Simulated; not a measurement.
## OsO2 (1T sheet): how robust is the cRPA U?

Wanted: the sensitivity and cost of U and J for OsO2 (1T sheet).

Method: constrained RPA on PBEsol, plane waves, PAW.

## Step 1: Starting point

The cell holds 3 atoms: 1 Os and 2 O. Cell: a = 2.736 Å, b = 2.736 Å, c = 28.793 Å, α = 90.0°, β = 90.0°, γ = 120.0°. Vacuum lies along c.

The structure was relaxed with PBEsol. The structure was generated from a model, not taken from a measurement. The runs that relaxed it are not among those shown. The program's search for lower electronic states was switched off, so nothing shows that the state found is the lowest. Spin-orbit coupling is left out unless a step names it. The default PAW set here is soft_2. Its files were made with PBE. The Coulomb interaction is cut off across the vacuum.

## Step 2: Base: Os t2g + anion p, bands v8 to c1, 6×6×1 mesh, medium accuracy

Constrained RPA screens the interaction with every transition except those inside the target bands, which a later many-body model would treat itself.

The input, input.yaml:

```yaml
crystal:
  lattice:
    - [1.93463396, -1.93463396, 0.0]
    - [-1.93463396, 0.0, -1.93463396]
    - [16.6235821, 16.6235821, -16.6235821]
  atoms:
    - { symbol: Os, position: [0.0, 0.0, 0.3211981356] }
    - { symbol: O, position: [0.3333333333, 0.6666666667, 0.3660963598] }
    - { symbol: O, position: [0.6666666667, 0.3333333333, 0.2762999114] }
  periodic: [true, true, false]
kpoints:
  mp_grid: { grid: [12, 12, 1] }
hamiltonian:
  xc: pbesol
scf:
  occupations: { method: gaussian, width: 0.08 }
  n_extra_bands: 19
  max_iter: 150
  lower_state_search: "off"
output:
  crpa:
    kmesh: [6, 6, 1]
    target_bands: [v8, c1]
    projections:
      - { species: Os, l: d, shell: 5, orbitals: [dxz, dyz, dxy] }
      - { species: O, l: p, shell: 2 }
  local_orbitals:
    kmesh: [12, 12, 1]
    orbitals:
      - { species: Os, l: d, shell: 5, orbitals: [dxz, dyz, dxy] }
      - { species: O, l: p, shell: 2 }
    window: { bands: [v8, c1] }
    seedname: lo
```

Command:

```
$ dft run input.yaml --threads 4 --pin off --max-ram 14745MiB --backend cpu --events-out ev --progress --plain --runs-dir out
```

Numbers of over 12 decimals in the logs are rounded to 6 here.

The program printed:

```text
scf.n_extra_bands = 19 over 14 filled bands (N_el = 28.0): the run solves 33 bands
Engine: dft, aarch64-unknown-linux-gnu
Pseudopotentials: kind: paw
Pseudopotential: Os, paw, valence charge 16, recommended cutoff 420 eV (normal), Os.paw
Pseudopotential: O, paw, valence charge 6, recommended cutoff 420 eV (normal), O.paw
Functional definition: PBEsol
  exchange = pbesol_x
  correlation = pbesol_c
Crystal: 3 atoms, lattice volume = 186.657 Å³
Basis set: ecut = 420 eV, 3655 PW (Γ)
Bands: 33, of which v1, the nominal top of the filled ones, is band 14 counted from 1 (13 counted from 0)
Symmetry: 12 space group operations
Space group: P-3m1 (ITA 164), of the structure as read, at distance tolerance 5.7e-5 Å
k-points: 19 of 144
Non-local potential: Os, projectors of the file, l = 0: 3, l = 1: 2, l = 2: 2, l = 3: 1
Non-local potential: O, projectors of the file, l = 0: 2, l = 1: 2, l = 2: 1
PAW form: soft (Blöchl's): semilocal exchange-correlation on the pseudo side does not see the compensation charge
PAW frozen core: Os, regenerated for the run's functional, and the local potential with it (the file was generated under x = pbe(κ = 0.804, μ = 0.219515), c = pbe(β = 0.066725))
PAW frozen core: O, regenerated for the run's functional, and the local potential with it (the file was generated under x = pbe(κ = 0.804, μ = 0.219515), c = pbe(β = 0.066725))
PAW one-centre angular grid: Os, 590 points (default); XC on 64 Gauss nodes
PAW one-centre angular grid: O, 110 points (default); XC on 64 Gauss nodes
Initial density: superposition of atomic densities (neutral atoms: chi_scale 0, normalization atom), corrected by the library's trained network
Initial wavefunctions: pseudopotential atomic-orbital guess
Functional: x = pbesol(κ = 0.804, μ = 0.123457), c = pbesol(β = 0.046)
SCF iter   1: F=—  HF=-12369.509515 eV  |F-HF|=—  |Δ(HF+E_count)|=         —  Δρ=4.74e-3  dr2=2.44e-2  ethr=1.77e-3  ⟨swp⟩=12.3  Hψ=5312  notcnv=0  defer=151
preconditioner: auto → LDOS  [insulator: Δε(μ)=0.176 eV  Ē_g=19.004 eV  σ=0.080 eV  W_gap=0.52  n_scr=18 (ndim 8)  ℏωp=12.2 eV  f_vac=0.808  D(μ)=1.37/eV (n_scr^D=10)  ε∞_Penn≈1.4  β→1.0]
SCF iter   2: F=—  HF=-12369.508530 eV  |F-HF|=—  |Δ(HF+E_count)|=   9.84e-4  Δρ=2.62e-3  dr2=6.98e-3  ethr=8.72e-5  ⟨swp⟩=3.8  Hψ=1591  notcnv=0  defer=254
SCF iter   3: F=—  HF=-12369.505856 eV  |F-HF|=—  |Δ(HF+E_count)|=   2.67e-3  Δρ=2.43e-4  dr2=5.89e-5  ethr=2.49e-5  ⟨swp⟩=3.9  Hψ=951  notcnv=0  defer=254
SCF iter   4: F=—  HF=-12369.505938 eV  |F-HF|=—  |Δ(HF+E_count)|=   8.26e-5  Δρ=6.07e-5  dr2=5.98e-6  ethr=2.10e-7  ⟨swp⟩=4.5  Hψ=1043  notcnv=0  defer=254
iter 5 did not close the SCF: its close was put off for the readings that it lacked (scf_convergence_deferred on its scf_iter line)
[...]
cRPA screening: q 30/36 (q-point 16)
cRPA screening: q 34/36 (q-point 17)
cRPA screening: q 36/36 (q-point 22)
SCF converged after 6 iterations
Free energy (F): -12369.505937 eV
Harris-Foulkes:  -12369.505937 eV  (|F-HF|=2.29e-9)
Internal energy: -12369.501488 eV  (E = F + TS)
E sigma→0 (E₀):  -12369.503712 eV
Entropy (-TS):   -0.004450 eV (-1.483 meV/atom)
Fermi energy:    -7.135204 eV
--- Per-component energies (eV) ---
  E_band       = -810.301592
  E_kinetic    = 909.129989
  E_local      = -68280.557088  (includes V_loc(G=0)·N_el)
  E_nonlocal   = 97.837163
  E_hartree    = 33606.491423
  E_xc         = -409.003584
  E_vxc        = -468.133500  (∫ρ·V_xc dr)
  E_paw        = -9183.123683  (= ΣΔE_a)
  E_vpaw       = -281.561898  (= ΣTr[D̂ρ^β])
  E_aug_tail   = 0.004661  (compensation charges beyond the density's cutoff)
  E_ewald      = 30889.401124
  E_core_change = 0.318509  (= ΣΔE_core)
  E_smearing   = -0.004450  (= −TS)
  E_closure    = 0.000000  (closes the sum)
  Σ components = -12369.505937   (vs F -12369.505937, Δ=0.00e0)
--- Band table (eV; the first three rows and the last of 19) ---
  k-point 0: bands = [... 10 lower, -9.5804, -9.5804, -9.1927, -9.1927, -8.3702, -4.3781, -4.3781, -3.0952, ... 15 higher]
  k-point 1: bands = [... 10 lower, -10.4831, -10.1461, -8.9746, -8.6299, -8.1987, -4.5556, -4.3332, -2.6880, ... 15 higher]
  k-point 2: bands = [... 10 lower, -10.7137, -10.3760, -9.1894, -8.0085, -7.8053, -4.7831, -4.1917, -1.7382, ... 15 higher]
  k-point 18: bands = [... 10 lower, -12.6092, -11.4183, -7.4332, -7.4332, -7.2401, -3.3790, -3.3790, 4.2197, ... 15 higher]
  the weakly bound empty levels are not read free of the cell's end (no_gap_told)
--- cRPA (band scheme, projected local orbitals): target bands 7..15 (1-based), 9 Wannier function(s), 6×6×1 mesh, 30 bands' worth read of 35 solved, ecut_chi 136.0 eV, v(q+G=0) probe_charge, pair densities all_electron ---
  χ-basis size per q: N_G = 654..709
  window electrons = 16.0000, filled by tetrahedron_uncorrected; constrained ε̄⁻¹(q = 0, 0) head = 0.692356; min gauge Gram eig = 0.4845
  Kanamori averages over each shell's own Wannier functions (sites counted from 0, functions from 1):
  Each shell's averages of U are screened by what lies outside the whole window alone: parameters of one model of all the shells.
    Site 0, 5D, 3 of 5 d orbitals (Wannier functions 1, 2, 3; wannier90's mr 2, 3, 5):
      screened: U = 5.3740 eV, U' = 4.3966 eV, J = 0.4683 eV
      screened, to within: U = 1.0e-2 eV, U' = 1.0e-2 eV, J = 6.8e-4 eV
      bare: V = 14.9975 eV, V' = 13.6785 eV, J = 0.6461 eV
    Site 1, 2P, 3 of 3 p orbitals (Wannier functions 4, 5, 6; wannier90's mr 1, 2, 3):
      screened: U = 5.8787 eV, U' = 4.5079 eV, J = 0.5972 eV
      screened, to within: U = 2.0e-2 eV, U' = 2.0e-2 eV, J = 8.7e-4 eV
      bare: V = 17.4851 eV, V' = 15.5519 eV, J = 0.8469 eV
    Site 2, 2P, 3 of 3 p orbitals (Wannier functions 7, 8, 9; wannier90's mr 1, 2, 3):
      screened: U = 5.8787 eV, U' = 4.5079 eV, J = 0.5972 eV
      screened, to within: U = 2.0e-2 eV, U' = 2.0e-2 eV, J = 8.7e-4 eV
      bare: V = 17.4851 eV, V' = 15.5519 eV, J = 0.8469 eV
  Hermiticity witness max|P − P†| over intra, direct and exchange elements: 1.60e-14 eV (screened), 8.20e-17 eV (bare)
  Reality witness max|Im| over intra, direct and exchange elements: 3.26e-12 eV (screened), 8.20e-12 eV (bare)
```

Run time: 2.6 min. Hardware: 4 threads of Arm Neoverse V1, shared host; peak memory 1.4 GiB; 10 min of CPU time.

This step gave:

```yaml
u: 5.374 eV
u_prime_inter_orbital: 4.397 eV
j: 0.4683 eV
bare_v: 15.00 eV
bare_j: 0.6461 eV
stated_bound_on_u: 0.009934 eV
u_over_bare_v: 0.3583
electrons_in_the_window: 16.00
head_of_the_constrained_inverse_dielectric_matrix: 0.6924
least_eigenvalue_of_the_projection_s_overlap: 0.4845
target_functions: 9
bands_in_the_sums: 30
r_m_s_miss_of_the_model_bands: 4.50e-4 eV
width_of_the_target_bands: 10.76 eV
weight_of_the_projected_orbitals_in_the_window: 0.9492
```

On the Os t2g shell, screening brings the on-site interaction from 15.0 eV down to U = 5.37 eV.

## Step 3: Changed: 9×9×1 mesh

input.yaml, as its differences from that of step 2:

```diff
@@ -21,3 +21,3 @@
   crpa:
-    kmesh: [6, 6, 1]
+    kmesh: [9, 9, 1]
     target_bands: [v8, c1]
@@ -26,8 +26 @@
       - { species: O, l: p, shell: 2 }
-  local_orbitals:
-    kmesh: [12, 12, 1]
-    orbitals:
-      - { species: Os, l: d, shell: 5, orbitals: [dxz, dyz, dxy] }
-      - { species: O, l: p, shell: 2 }
-    window: { bands: [v8, c1] }
-    seedname: lo
```

The program printed:

```text
[...]
Crystal: 3 atoms, lattice volume = 186.657 Å³
Basis set: ecut = 420 eV, 3655 PW (Γ)
Bands: 33, of which v1, the nominal top of the filled ones, is band 14 counted from 1 (13 counted from 0)
Symmetry: 12 space group operations
[...]
k-points: 19 of 144
[...]
SCF iter   1: F=—  HF=-12369.509515 eV  |F-HF|=—  |Δ(HF+E_count)|=         —  Δρ=4.74e-3  dr2=2.44e-2  ethr=1.77e-3  ⟨swp⟩=12.3  Hψ=5312  notcnv=0  defer=151
[...]
SCF iter   6: F=-12369.505937 eV  HF=-12369.505937 eV  |F-HF|=2.29e-9  |Δ(HF+E_count)|=   2.26e-7  Δρ=2.38e-6  dr2=5.26e-9  ethr=2.40e-10  ⟨swp⟩=23.1  Hψ=7400  notcnv=0
SCF 1 converged in 6 iterations: F = -12369.505937 eV  dr2 = 5.26e-9
[...]
NSCF: frozen V_eff on 12 k-points
[...]
cRPA screening: q 1/81
cRPA screening: q 2/81
cRPA screening: q 6/81 (q-point 3)
cRPA screening: q 10/81 (q-point 4)
cRPA screening: q 14/81 (q-point 5)
[...]
k-point 18: bands = [... 10 lower, -12.6092, -11.4183, -7.4332, -7.4332, -7.2401, -3.3790, -3.3790, 4.2197, ... 15 higher]
  the weakly bound empty levels are not read free of the cell's end (no_gap_told)
[...]
χ-basis size per q: N_G = 646..709
[...]
Site 0, 5D, 3 of 5 d orbitals (Wannier functions 1, 2, 3; wannier90's mr 2, 3, 5):
      screened: U = 5.4033 eV, U' = 4.4252 eV, J = 0.4685 eV
      screened, to within: U = 9.8e-3 eV, U' = 9.8e-3 eV, J = 6.5e-4 eV
      bare: V = 14.9840 eV, V' = 13.6651 eV, J = 0.6459 eV
    Site 1, 2P, 3 of 3 p orbitals (Wannier functions 4, 5, 6; wannier90's mr 1, 2, 3):
      screened: U = 5.8722 eV, U' = 4.5012 eV, J = 0.5968 eV
      screened, to within: U = 2.0e-2 eV, U' = 2.0e-2 eV, J = 8.1e-4 eV
      bare: V = 17.4733 eV, V' = 15.5398 eV, J = 0.8469 eV
    Site 2, 2P, 3 of 3 p orbitals (Wannier functions 7, 8, 9; wannier90's mr 1, 2, 3):
      screened: U = 5.8722 eV, U' = 4.5012 eV, J = 0.5968 eV
      screened, to within: U = 2.0e-2 eV, U' = 2.0e-2 eV, J = 8.1e-4 eV
      bare: V = 17.4733 eV, V' = 15.5398 eV, J = 0.8469 eV
[...]
[key lines of the parts left out:]
SCF converged after 6 iterations
Free energy (F): -12369.505937 eV
Fermi energy:    -7.135204 eV
```

Elapsed: 11 min, on 4 threads; peak memory 1.5 GiB; 43 min of CPU time.

This step gave:

```yaml
u: 5.403 eV
u_prime_inter_orbital: 4.425 eV
j: 0.4685 eV
bare_v: 14.98 eV
bare_j: 0.6459 eV
stated_bound_on_u: 0.009737 eV
u_over_bare_v: 0.3606
electrons_in_the_window: 16.00
head_of_the_constrained_inverse_dielectric_matrix: 0.7092
least_eigenvalue_of_the_projection_s_overlap: 0.4845
target_functions: 9
bands_in_the_sums: 30
width_of_the_target_bands: 10.76 eV
weight_of_the_projected_orbitals_in_the_window: 0.9492
```

On the Os t2g shell, screening brings the on-site interaction from 15.0 eV down to U = 5.40 eV.

## Step 4: Changed: accuracy high

input.yaml, as its differences from that of step 3:

```diff
@@ -21,3 +21,3 @@
   crpa:
-    kmesh: [9, 9, 1]
+    kmesh: [6, 6, 1]
     target_bands: [v8, c1]
@@ -26 +26,2 @@
       - { species: O, l: p, shell: 2 }
+    accuracy: high
```

The program printed:

```text
[...]
Crystal: 3 atoms, lattice volume = 186.657 Å³
Basis set: ecut = 420 eV, 3655 PW (Γ)
Bands: 33, of which v1, the nominal top of the filled ones, is band 14 counted from 1 (13 counted from 0)
Symmetry: 12 space group operations
[...]
k-points: 19 of 144
[...]
screened: U = 5.8814 eV, U' = 4.5104 eV, J = 0.5973 eV
      screened, to within: U = 1.4e-3 eV, U' = 1.4e-3 eV, J = 1.2e-4 eV
      bare: V = 17.4851 eV, V' = 15.5519 eV, J = 0.8469 eV
    Site 2, 2P, 3 of 3 p orbitals (Wannier functions 7, 8, 9; wannier90's mr 1, 2, 3):
      screened: U = 5.8814 eV, U' = 4.5104 eV, J = 0.5973 eV
      screened, to within: U = 1.4e-3 eV, U' = 1.4e-3 eV, J = 1.2e-4 eV
      bare: V = 17.4851 eV, V' = 15.5519 eV, J = 0.8469 eV
[...]
[key lines of the parts left out:]
SCF converged after 6 iterations
Free energy (F): -12369.505937 eV
Fermi energy:    -7.135204 eV
```

It took 4.4 min on 4 threads; peak memory 1.5 GiB; 17 min of CPU time.

Numbers from this step:

```
U                                                 : 5.375 eV
U prime (inter-orbital)                           : 4.397 eV
J                                                 : 0.4683 eV
bare V                                            : 15.00 eV
bare J                                            : 0.6461 eV
stated bound on U                                 : 0.001114 eV
U over bare V                                     : 0.3584
electrons in the window                           : 16.00
head of the constrained inverse dielectric matrix : 0.6924
least eigenvalue of the projection's overlap      : 0.4845
target functions                                  : 9
bands in the sums                                 : 30
width of the target bands                         : 10.76 eV
weight of the projected orbitals in the window    : 0.9492
```

On the Os t2g shell, screening brings the on-site interaction from 15.0 eV down to U = 5.37 eV.

## Step 5: Changed: smooth pair densities

input.yaml, as its differences from that of step 4:

```diff
@@ -26,2 +26,2 @@
       - { species: O, l: p, shell: 2 }
-    accuracy: high
+    pair_densities: pseudo
```

The program printed:

```text
[...]
Crystal: 3 atoms, lattice volume = 186.657 Å³
Basis set: ecut = 420 eV, 3655 PW (Γ)
Bands: 33, of which v1, the nominal top of the filled ones, is band 14 counted from 1 (13 counted from 0)
Symmetry: 12 space group operations
[...]
k-points: 19 of 144
[...]
screened, sum over states alone: U = 6.4895 eV, U' = 4.7734 eV, J = 0.7792 eV
      bare: V = 17.4851 eV, V' = 15.5519 eV, J = 0.8469 eV
    Site 2, 2P, 3 of 3 p orbitals (Wannier functions 7, 8, 9; wannier90's mr 1, 2, 3):
      screened: U = 5.8957 eV, U' = 4.5104 eV, J = 0.6037 eV
      screened, to within: U = 2.2e-2 eV, U' = 2.2e-2 eV, J = 2.5e-4 eV
      screened, sum over states alone: U = 6.4895 eV, U' = 4.7734 eV, J = 0.7792 eV
      bare: V = 17.4851 eV, V' = 15.5519 eV, J = 0.8469 eV
[...]
[key lines of the parts left out:]
SCF converged after 6 iterations
Free energy (F): -12369.505937 eV
Fermi energy:    -7.135204 eV
```

Elapsed: 2.4 min, on 4 threads; peak memory 1.3 GiB; 9.2 min of CPU time.

This step gave:

| Property | Result |
| --- | --- |
| U | 5.407 eV |
| U prime (inter-orbital) | 4.397 eV |
| J | 0.4837 eV |
| bare V | 15.00 eV |
| bare J | 0.6461 eV |
| stated bound on U | 0.004073 eV |
| U over bare V | 0.3605 |
| electrons in the window | 16.00 |
| head of the constrained inverse dielectric matrix | 0.6928 |
| least eigenvalue of the projection's overlap | 0.4845 |
| target functions | 9 |
| bands in the sums | 30 |
| width of the target bands | 10.76 eV |
| weight of the projected orbitals in the window | 0.9492 |

On the Os t2g shell, screening brings the on-site interaction from 15.0 eV down to U = 5.41 eV.

(Part 1 of 2 ends here.)

[Paths, hosts, dates, memory and timing lines, banners, echoed tables and standing remarks are left out of the program output.]

[Logs are printed without paths, hosts, clocks, repeated set-up lines and the standing remarks that a program may print on its own settings, such as how far it seeks lower states.]

[Runs of the session that timed out or met a known fault of the program may be left out.]

[Hosts, paths, dates, database ids (printed as entryN), source tags and the programs' standing remarks are cut or masked in the printed files.]
